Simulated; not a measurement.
## The stack of 1T-ZrS2 under 1T-TiSeTe, shifted by two thirds of the diagonal between two gates

Aim: screening and gap of the neutral stack of 1T-ZrS2 under 1T-TiSeTe, shifted by two thirds of the diagonal between oppositely charged gates.

Program: an electronic-structure code. Level of theory: plane-wave DFT, PBE-D3(BJ), built-in PAW. Results are calculated unless marked as measured.

Report form: the programs' logs are mostly left out.

### Step 1. Starting point

The cell holds 6 atoms: 2 S, 1 Zr, 1 Te, 1 Ti and 1 Se. Cell: a = 3.663 Å, b = 3.662 Å, c = 50.635 Å, α = 90.0°, β = 90.0°, γ = 120.0°. Regions: layer 1: 1T-ZrS2, 3 atoms (2 S and 1 Zr); layer 2: 1T-TiSeTe, 3 atoms (1 Te, 1 Ti and 1 Se). Vacuum lies along c.

### Step 2. Relaxation

The starting cell is a guess, so the in-plane lattice and the atoms are relaxed first, with the slab cut off from its images along the normal.

Contents of input.yaml:

```yaml
crystal:
  lattice:
    - [3.6625, 0.0, 0.0]
    - [-1.83125, 3.1718180414, 0.0]
    - [0.0, 0.0, 50.6348138019]
  atoms:
    - { symbol: S, position: [0.6666666667, 0.3333333333, 0.4028848626] }
    - { symbol: Zr, position: [0.0, 0.0, 0.4339978844] }
    - { symbol: S, position: [0.3333333333, 0.6666666667, 0.4651109062] }
    - { symbol: Te, position: [0.3333333333, 0.6666666667, 0.5273210688] }
    - { symbol: Ti, position: [0.6666666667, 0.3333333333, 0.5649843329] }
    - { symbol: Se, position: [0.0, 0.0, 0.5971151374] }
  periodic: [true, true, false]
kpoints:
  mp_grid: { grid: [12, 12, 1] }
hamiltonian:
  xc: pbe
  dispersion: d3bj
scf:
  occupations: { method: fermi_dirac, width: 0.05 }
  convergence: { dr2_threshold: 1.0e-09 }
relax:
  f_tol: 0.004
  max_steps: 90
  cell: {}
output:
  write_potential: true
  write_density: true
  volumetric_format: npy
```

Command:

```
$ dft run input.yaml --threads 4 --pin off --max-ram 6144MiB --backend cpu --events-out ev --progress --plain --runs-dir out
```

Wall time 93 s (4 threads of Arm Neoverse V1, shared host); peak memory 1.2 GiB.

Step by step:

```
step  energy less that of the first step (eV)  largest force component (eV/Å)  volume (Å³)
   1                                   0.0000                          1.5690       588.21
   2                                  -0.3882                          0.8229       578.99
   3                                  -0.4582                          0.1186       577.37
   4                                  -0.4613                          0.0226       573.68
   5                                  -0.4614                          0.0037       572.89
  6*                                  -0.4610                          0.0039       572.89
```

Relaxation steps marked * repeat the geometry before them on a plane-wave basis chosen anew for their cell, so energy and pressure can jump there.

The run keeps the 6 symmetry operations that it works with, so distortions that break them were not tested.

```
cell as run  before  after  change
      a (Å)   3.663  3.614  -1.3 %
      b (Å)   3.662  3.614  -1.3 %
```

The atoms that moved most (Å, along periodic axes as changes of fractional coordinates times the final cell, across vacuum about the mean position):

```
atom     dx     dy      dz  length
 Te4  0.000  0.000   0.227   0.227
  S3  0.000  0.000  -0.224   0.224
 Ti5  0.000  0.000   0.173   0.173
 Zr2  0.000  0.000  -0.126   0.126
 Se6  0.000  0.000  -0.026   0.026
  S1  0.000  0.000  -0.023   0.023
```

Final coordinates:

```xyz
6
Lattice="3.6145 0.0000 0.0000 -1.8072 3.1302 0.0000 0.0000 0.0000 50.6348" Properties=species:S:1:pos:R:3
S     1.8072    1.0434   20.3770
Zr    0.0000    0.0000   21.8499
S     0.0000    2.0868   23.3263
Te    0.0000    2.0868   26.9275
Ti    1.8072    1.0434   28.7806
Se    0.0000    0.0000   30.2084
```

This step gave:

```yaml
energy_at_zero_smearing: -20946.0369 eV
```

The lattice constant a goes from 3.663 to 3.614 Å.

### Step 3. Gated layer, displacement field 0

The slab is cut off from its images along the normal. Two sheets of opposite charge stand for the gates, so the stack stays neutral in a displacement field; barriers ahead of the sheets keep electrons from leaking to them. The uncharged case sets the zero.

The cell differs from the one that the last finished run ended in (c 50.635 → 49.631 Å).

Contents of input.yaml:

```yaml
crystal:
  lattice:
    - [3.6144691373, 0.0, 0.0]
    - [-1.8072345687, 3.1302220941, 0.0]
    - [0.0, 0.0, 49.6313816027]
  atoms:
    - { symbol: S, position: [0.6666666667, 0.3333333333, 0.4009559951] }
    - { symbol: Zr, position: [0.0, 0.0, 0.4306317142] }
    - { symbol: S, position: [0.3333333333, 0.6666666667, 0.4603802089] }
    - { symbol: Te, position: [0.3333333333, 0.6666666667, 0.5329396375] }
    - { symbol: Ti, position: [0.6666666667, 0.3333333333, 0.5702758225] }
    - { symbol: Se, position: [0.0, 0.0, 0.5990440049] }
  periodic: [true, true, false]
  symmetry: { detect: true }
kpoints:
  mp_grid: { grid: [24, 24, 1] }
  band_path:
    path: [[0, 0, 0], [0.5, 0, 0], [0.33333333, 0.33333333, 0], [0, 0, 0]]
    npoints: 16
hamiltonian:
  xc: pbe
  dispersion: d3bj
scf:
  occupations: { method: fermi_dirac, width: 0.02585 }
  convergence: { dr2_threshold: 1.0e-10 }
output:
  forces: true
  eigenvalues: true
  dos: { projected: true, e_range: [-3, 3], de: 0.01 }
  write_potential: true
  write_density: true
  volumetric_format: npy
  elf: true
external_charges:
  - { charge: 0, barrier: 10, axis: 3, height: 32.731, sigma: 0.25 }
  - { charge: 0, barrier: 10, axis: 3, height: 16.9, sigma: 0.25 }
```

The job ended after 83 s (4 threads; peak memory 1.8 GiB).

This step gave:

```
energy at zero smearing                                                             : -20946.0195 eV
potential beyond the upper barrier and gate, less the barrier, from the Fermi level : 4.913 eV
```

Running mean over a fixed 2.6 Å (it still follows the layers) of the planar mean; beyond a gate it holds the 10 eV model barrier. The electron's electrostatic potential energy less the Fermi level by z:

```
z (Å)  electron's electrostatic potential energy less the Fermi level (eV)
    4                                                                 15.3
    6                                                                 15.3
    8                                                                 15.3
   10                                                                 15.3
   12                                                                 15.3
   14                                                                 15.3
   16                                                                 13.8
   18                                                                 5.50
   20                                                                -4.91
   22                                                                -8.87
   24                                                                 1.22
   26                                                               -0.344
   28                                                                -5.58
   30                                                                -1.84
   32                                                                 6.83
   34                                                                 14.4
   36                                                                 14.9
   38                                                                 14.9
   40                                                                 14.9
   42                                                                 14.9
   44                                                                 14.9
```

The density of states has structure finer than the step of the table below, so its rows give means over 0.1 eV, whole bins alone (the curve runs from -3 to 2 eV). Peaks (eV: height): -2.98: 8.38, -2.35: 14.8, -1.75: 11.3, 0.52: 8.87, 1.11: 12.1, 1.25: 27.1, 1.47: 19.3.

Table of density of states by energy, zero at the Fermi level; means over each step:

```
energy (eV)  density of states (states/eV a cell)
       -2.9                                  6.10
       -2.8                                  5.96
       -2.7                                  6.27
       -2.6                                  5.05
       -2.5                                  5.37
       -2.4                                  8.80
       -2.3                                  8.92
       -2.2                                  6.71
       -2.1                                  4.65
       -2.0                                  5.65
       -1.9                                  5.53
       -1.8                                  7.25
       -1.7                                  6.55
       -1.6                                  3.56
       -1.5                                  2.92
       -1.4                                  2.73
       -1.3                                  2.74
       -1.2                                  2.79
       -1.1                                  3.62
       -1.0                                  2.73
       -0.9                                  2.44
       -0.8                                  1.97
       -0.7                                  1.31
       -0.6                                 0.962
       -0.5                                 0.796
       -0.4                                 0.667
       -0.3                                 0.577
       -0.2                                 0.501
       -0.1                                 0.777
        0.0                                  1.70
        0.1                                  2.71
        0.2                                  3.06
        0.3                                  3.52
        0.4                                  4.02
        0.5                                  6.42
        0.6                                  4.32
        0.7                                  3.33
        0.8                                  3.95
        0.9                                  2.90
        1.0                                  2.78
        1.1                                  5.32
        1.2                                  10.5
        1.3                                  10.4
        1.4                                  9.09
        1.5                                  10.4
        1.6                                  2.67
        1.7                                  1.97
        1.8                                  1.90
        1.9                                  2.08
```

Projected DOS per atom over height of the atomic layer and energy from the Fermi level. Layers: S Zr S Te Ti Se from below.

Ten even steps from '0' (0.0 states/eV) to '9' (6.6 states/eV), each cell a mean:
```
020000
010000
010190
020290
020000
020010
010040
010020
000010
000000
000000
000000
000100
000100
000100
000100
102311
202100
201122
201123
101112
101112
```
Columns: height of the atomic layer (Å) from 19.9 to 29.7 (not evenly spaced); rows upwards: energy from the Fermi level (eV) from -2.98 to 1.97.

Electronic bands along the path, in eV, zero at the Fermi level:

```
  point  band 31  band 32  band 33  band 34  band 35  band 36  band 37  band 38
      Γ    -0.99    -0.99     0.37     0.37     0.71     0.71     0.78     1.01
halfway    -1.85    -1.76    -1.06    -0.53     0.22     0.44     1.31     1.42
      M    -2.39    -1.92    -1.75    -0.76    -0.10     0.03     1.23     1.54
halfway    -2.62    -2.39    -2.09    -1.80     0.56     0.78     1.30     1.39
      K    -2.89    -2.67    -2.35    -1.94     1.03     1.17     1.17     1.54
halfway    -2.36    -1.75    -1.40    -1.04     0.52     1.05     1.11     1.34
      Γ    -0.99    -0.99     0.37     0.37     0.71     0.71     0.78     1.01
```

Valence density in the ca plane at fractional y = 0.000, with atoms of Zr and Se within 0.2 Å of it. It is the smooth field of the valence electrons, not physical close to the nuclei.

Values in units of 1e0 e/Å³, 5 rows by 16 columns, each cell a mean:
```
3.1 0.8 0.1 0.0 0.0 0.1 0.1 0.2 5.4 3.6 0.1 0.0 0.0 0.0 0.0 0.0
0.4 0.3 0.2 0.0 0.1 0.3 0.2 0.2 0.4 0.2 0.0 0.0 0.0 0.0 0.0 0.0
0.2 0.3 0.3 0.0 0.1 0.4 0.4 0.2 0.2 0.1 0.0 0.0 0.0 0.0 0.0 0.0
0.8 0.3 0.1 0.0 0.1 0.2 0.2 0.2 0.6 0.4 0.0 0.0 0.0 0.0 0.0 0.0
3.5 1.0 0.1 0.0 0.0 0.1 0.1 0.2 9.6 6.3 0.1 0.0 0.0 0.0 0.0 0.0
```
Columns run along c (16.0 Å, from fractional 0.42 to 0.75 of the cell), rows up along a (3.6 Å). Atoms in or near the plane, at fractional coordinates: Zr at (0.43, 0.00), Se at (0.60, 0.00).

ELF in the ca plane at fractional y = 0.000, with atoms of Zr and Se within 0.2 Å of it. It is the smooth field of the valence electrons, not physical close to the nuclei.

Ten even steps from '0' (0.00) to '9' (0.80), each cell a mean:
```
00000000000000000001017968820100000001111114
00000000000000000123323798423321000133444213
00000000000000001467863222268863002567777521
00000000000000013689997312699985103787778520
00000000000000014799998423799996103787678621
00000000000000012579985212489984102687777520
00000000000000001246642454236642001356666422
00000000000000000012116999711210000012222214
00000000000000000000018726920000000000011115
```
Columns run along c (16.0 Å, from fractional 0.25 to 0.58 of the cell), rows up along a (3.6 Å). Atoms in or near the plane, at fractional coordinates: Zr at (0.43, 0.00).

Electrostatic potential energy in the ca plane at fractional y = 0.000, with atoms of Zr and Se within 0.2 Å of it. With pseudopotentials it is smooth inside the atoms' cores, unlike the true potential.

Values in eV, 5 rows by 16 columns, each cell a mean:
```
 10  10  10  10   5   0  -1  -7 -36 -33  -5  -1  -1  -2  -2  -3
 10  10  10  10   5   0  -1  -5 -12 -11  -5  -1  -1  -7  -8  -7
 10  10  10  10   5   0  -2  -6  -5  -5  -6  -2  -1 -10 -12 -10
 10  10  10  10   5   0  -1  -5 -18 -16  -4  -1  -1  -5  -6  -6
 10  10  10  10   5   0  -1  -7 -39 -37  -6  -1  -1  -2  -2  -3
```
Columns run along c (16.0 Å, from fractional 0.25 to 0.58 of the cell; values clipped at the 3rd and 97th percentile), rows up along a (3.6 Å). Atoms in or near the plane, at fractional coordinates: Zr at (0.43, 0.00).

There is no gap.

### Step 4. Gated layer, displacement field 0.905 V/nm

input.yaml, as its differences from that of step 3:

```diff
@@ -28,3 +28,2 @@
   eigenvalues: true
-  dos: { projected: true, e_range: [-3, 3], de: 0.01 }
   write_potential: true
@@ -32,5 +31,6 @@
   volumetric_format: npy
-  elf: true
 external_charges:
   - { charge: 0, barrier: 10, axis: 3, height: 32.731, sigma: 0.25 }
+  - { charge: -0.005657, axis: 3, height: 34.231, sigma: 0.42 }
   - { charge: 0, barrier: 10, axis: 3, height: 16.9, sigma: 0.25 }
+  - { charge: 0.005657, axis: 3, height: 15.4, sigma: 0.42 }
```

It took 87 s on 4 threads; peak memory 1.6 GiB.

Numbers from this step:

- energy at zero smearing: -20946.0201 eV
- potential beyond the upper barrier and gate, less the barrier, from the Fermi level: 5.229 eV

The electronic bands at the labelled points (eV, zero at the Fermi level):

```
  point  band 31  band 32  band 33  band 34  band 35  band 36  band 37  band 38
      Γ    -1.01    -1.01     0.37     0.37     0.70     0.70     0.78     1.01
halfway    -1.86    -1.77    -1.06    -0.53     0.22     0.43     1.32     1.42
      M    -2.39    -1.93    -1.76    -0.76    -0.10     0.02     1.23     1.54
halfway    -2.62    -2.40    -2.08    -1.80     0.56     0.77     1.30     1.39
      K    -2.90    -2.68    -2.34    -1.94     1.03     1.17     1.18     1.53
halfway    -2.35    -1.76    -1.40    -1.04     0.52     1.05     1.10     1.33
      Γ    -1.01    -1.01     0.37     0.37     0.70     0.70     0.78     1.01
```

There is no gap.

Of the bands kept, 3 cross the Fermi level on this path.

### Step 5. Gated layer, displacement field 1.81 V/nm

input.yaml, as its differences from that of step 4:

```diff
@@ -33,4 +33,4 @@
   - { charge: 0, barrier: 10, axis: 3, height: 32.731, sigma: 0.25 }
-  - { charge: -0.005657, axis: 3, height: 34.231, sigma: 0.42 }
+  - { charge: -0.011314, axis: 3, height: 34.231, sigma: 0.42 }
   - { charge: 0, barrier: 10, axis: 3, height: 16.9, sigma: 0.25 }
-  - { charge: 0.005657, axis: 3, height: 15.4, sigma: 0.42 }
+  - { charge: 0.011314, axis: 3, height: 15.4, sigma: 0.42 }
```

Wall time 87 s (4 threads); peak memory 1.6 GiB; 5.7 min of CPU time.

The electronic bands at the labelled points (eV, zero at the Fermi level):

```
  point  band 31  band 32  band 33  band 34  band 35  band 36  band 37  band 38
      Γ    -1.02    -1.02     0.37     0.37     0.69     0.69     0.79     1.02
halfway    -1.87    -1.78    -1.06    -0.53     0.23     0.42     1.32     1.42
      M    -2.38    -1.94    -1.76    -0.76    -0.10     0.02     1.23     1.54
halfway    -2.62    -2.41    -2.08    -1.80     0.57     0.76     1.30     1.39
      K    -2.91    -2.70    -2.33    -1.94     1.03     1.18     1.18     1.52
halfway    -2.35    -1.77    -1.40    -1.03     0.52     1.05     1.10     1.32
      Γ    -1.02    -1.02     0.37     0.37     0.69     0.69     0.79     1.02
```

There is no gap.

Of the bands kept, 3 cross the Fermi level on this path.

### Step 6. Gated layer, displacement field 2.71 V/nm

input.yaml, as its differences from that of step 5:

```diff
@@ -33,4 +33,4 @@
   - { charge: 0, barrier: 10, axis: 3, height: 32.731, sigma: 0.25 }
-  - { charge: -0.011314, axis: 3, height: 34.231, sigma: 0.42 }
+  - { charge: -0.016971, axis: 3, height: 34.231, sigma: 0.42 }
   - { charge: 0, barrier: 10, axis: 3, height: 16.9, sigma: 0.25 }
-  - { charge: 0.011314, axis: 3, height: 15.4, sigma: 0.42 }
+  - { charge: 0.016971, axis: 3, height: 15.4, sigma: 0.42 }
```

Elapsed: 89 s, on 4 threads; peak memory 1.6 GiB.

There is no gap.

[end of part 1 of 2]

[Logs are printed without paths, hosts, clocks, repeated set-up lines and the standing remarks that a program may print on its own settings, such as how far it seeks lower states.]

[Hosts, paths, dates, database ids (printed as entryN), source tags and the programs' standing remarks are cut or masked in the printed files.]

[Maps of the electrostatic potential energy from the program leave out the sawtooth potential of an applied field or a dipole correction, so their vacuum need not be flat; planar profiles and work functions include it.]
